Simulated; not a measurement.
## Ti2CF2 monolayer: vibrational entropy S against temperature, fitted and tested on a withheld row

System: Ti2CF2 monolayer, 1 C, 2 Ti and 2 F in the cell. Cell as run: a = 3.055, b = 3.055, c = 33.200 Å, angles 90.0, 90.0, 120.0°, 5 atoms. From the study “Ti2CF2 monolayer: from the cell to its phonons”.

Method: DFT PBE, scalar-relativistic, plane waves, PAW; PAW set soft_1. Settings shared by all rows: cutoff 420 eV, 20×20×1 k-mesh, 4×4×1 q-mesh, Methfessel-Paxton occupations, smearing width 0.2 eV, PAW set soft 1. This run has no spin polarisation, although Ti can carry a moment. Values taken over the cell's volume include its vacuum. The program's warnings: eigensolver not converged, symmetry narrowed by fft grid and vibrations at or below zero. In a sheet or slab the interpolated bending branch near Γ is rough, since the rotational sum rule isn't imposed. A phonon run warned that its eigensolver left some bands unconverged in a pass. The starting cell was built on a prototype and not taken from a measurement. These are harmonic frequencies at zero temperature: anharmonic shifts, linewidths and thermal expansion are left out.

Harmonic thermodynamic functions per atom, from the density of states. Interpolated from a 4×4×1 q mesh.

Computed values, one withheld:

```tsv
temperature (K)	vibrational entropy S (J/mol-atom/K)
0	0.00
100	3.24
200	11.19
300	18.37
400	24.30
500	29.23
600	33.42
700	?
800	40.22
900	43.05
1000	45.60
```

Fit the rows given and predict the vibrational entropy S at temperature = 700 K.

**Law.** At high temperature the harmonic entropy is S = 3R [ln(T/θ₀) + 1] + b/T², with kθ₀ the geometric mean of ħω, so S − 3R ln T is a straight line in 1/T² (3R = 24.943 J/(mol K), T in K). Only rows from 300 K up are used. In symbols, S − 3R ln T = c0 + c1 (10⁴/T²), with vibrational entropy S in J/mol-atom/K.

**Fit.** Least squares on 7 rows: the means are 0.0399084 for 10⁴/T² and -125.831 for S − 3R ln T; the sums about the means are Sxx = 0.00797109 and Sxy = 0.221193. So c1 = Sxy/Sxx = 27.7494 and c0 = -125.831 − c1 × 0.0399084 = -126.939.

```tsv
temperature (K)	10⁴/T²	S − 3R ln T	computed	fit	computed − fit
300	0.11111	-123.9017	18.37	18.416	-0.046
400	0.0625	-125.1475	24.30	24.243	0.057
500	0.04	-125.7835	29.23	29.184	0.046
600	0.027778	-126.1412	33.42	33.393	0.027
800	0.015625	-126.5169	40.22	40.232	-0.012
900	0.012346	-126.6249	43.05	43.078	-0.028
1000	0.01	-126.7029	45.60	45.641	-0.041
```

The intercept is 3R (1 − ln θ₀), so θ₀ = exp(1 − c0/3R) = 441 K, or 307 cm⁻¹.

**Prediction.** At temperature = 700 K, 10⁴/T² = 0.020408, the fit gives S − 3R ln T = -126.3727, so the law predicts 37.034 J/mol-atom/K. The computed value is 37.03 J/mol-atom/K, within one unit of its last digit of the prediction. The row lies between fitted rows, so this is an interpolation.

Run time: 31 min on 4 threads of Arm Neoverse V2, shared host (DFPT phonons, PBE, Ti2CF2, 5 atoms, k-mesh 20×20×1, cutoff 420 eV, q-mesh 4×4×1).

[Logs are printed without paths, hosts, clocks, repeated set-up lines and the standing remarks that a program may print on its own settings, such as how far it seeks lower states.]

[Hosts, paths, dates, database ids (printed as entryN), source tags and the programs' standing remarks are cut or masked in the printed files.]
